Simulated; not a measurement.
```json
{"subject": "PtS2 (model cell, started as rutile): from the cell to its phonons", "lattice_ang": [[5.451, -0.0, 0.0], [-0.0, 5.451, 0.0], [0.0, 0.0, 3.8209]], "atoms": [["Pt", 0.0, 0.0, 0.0], ["Pt", 0.5, 0.5, 0.5], ["S", 0.31, 0.31, 0.0], ["S", 0.69, 0.69, 0.0], ["S", 0.81, 0.19, 0.5], ["S", 0.19, 0.81, 0.5]], "method": "DFT PBE, scalar-relativistic, plane waves, PAW", "program": "unnamed code", "settings_of_one_run": "cutoff 420 eV, 6×6×8 k-mesh, 1×1×2 q-mesh, Methfessel-Paxton occupations, smearing width 0.15 eV", "cost": "4 runs, 75 s in all on 8 threads of Arm Neoverse V2, shared host (the runs of this entry)", "notes": "The structure was built from a prototype and need not be the compound’s stable phase. The program’s warnings: vibrations at or below zero. The q mesh is too sparse to interpolate, so only the solved wavevectors are given. With no gap, or one that is small against the smearing, the frequencies hang on the k mesh and the smearing, most of all near Kohn anomalies. A semilocal functional can close a gap that the real compound would have, so the metallic treatment may be an artefact of the level. Spin-orbit coupling is left out, which can matter for the heavy elements here. The starting cell was built on a prototype and not taken from a measurement, so the phase need not exist. These are harmonic frequencies at zero temperature: anharmonic shifts, linewidths and thermal expansion are left out.", "results": {"space_group_after_relaxation_within_0p01_a": "P4_2/mnm", "volume_per_atom": "18.9 Å³", "electronic_character": "no gap on this mesh", "highest_optical_mode_at_the_zone_centre_no_lo_to_term": "395 cm⁻¹", "lowest_optical_zone_centre_mode": "-159 cm⁻¹", "lowest_mode_on_the_q_mesh_acoustic_modes_at_gamma_apart": "-159 cm⁻¹", "imaginary_modes_on_the_1x1x2_q_mesh": "yes"}}
```

[Logs are printed without paths, hosts, clocks, repeated set-up lines and the standing remarks that a program may print on its own settings, such as how far it seeks lower states.]

[Hosts, paths, dates, database ids (printed as entryN), source tags and the programs' standing remarks are cut or masked in the printed files.]
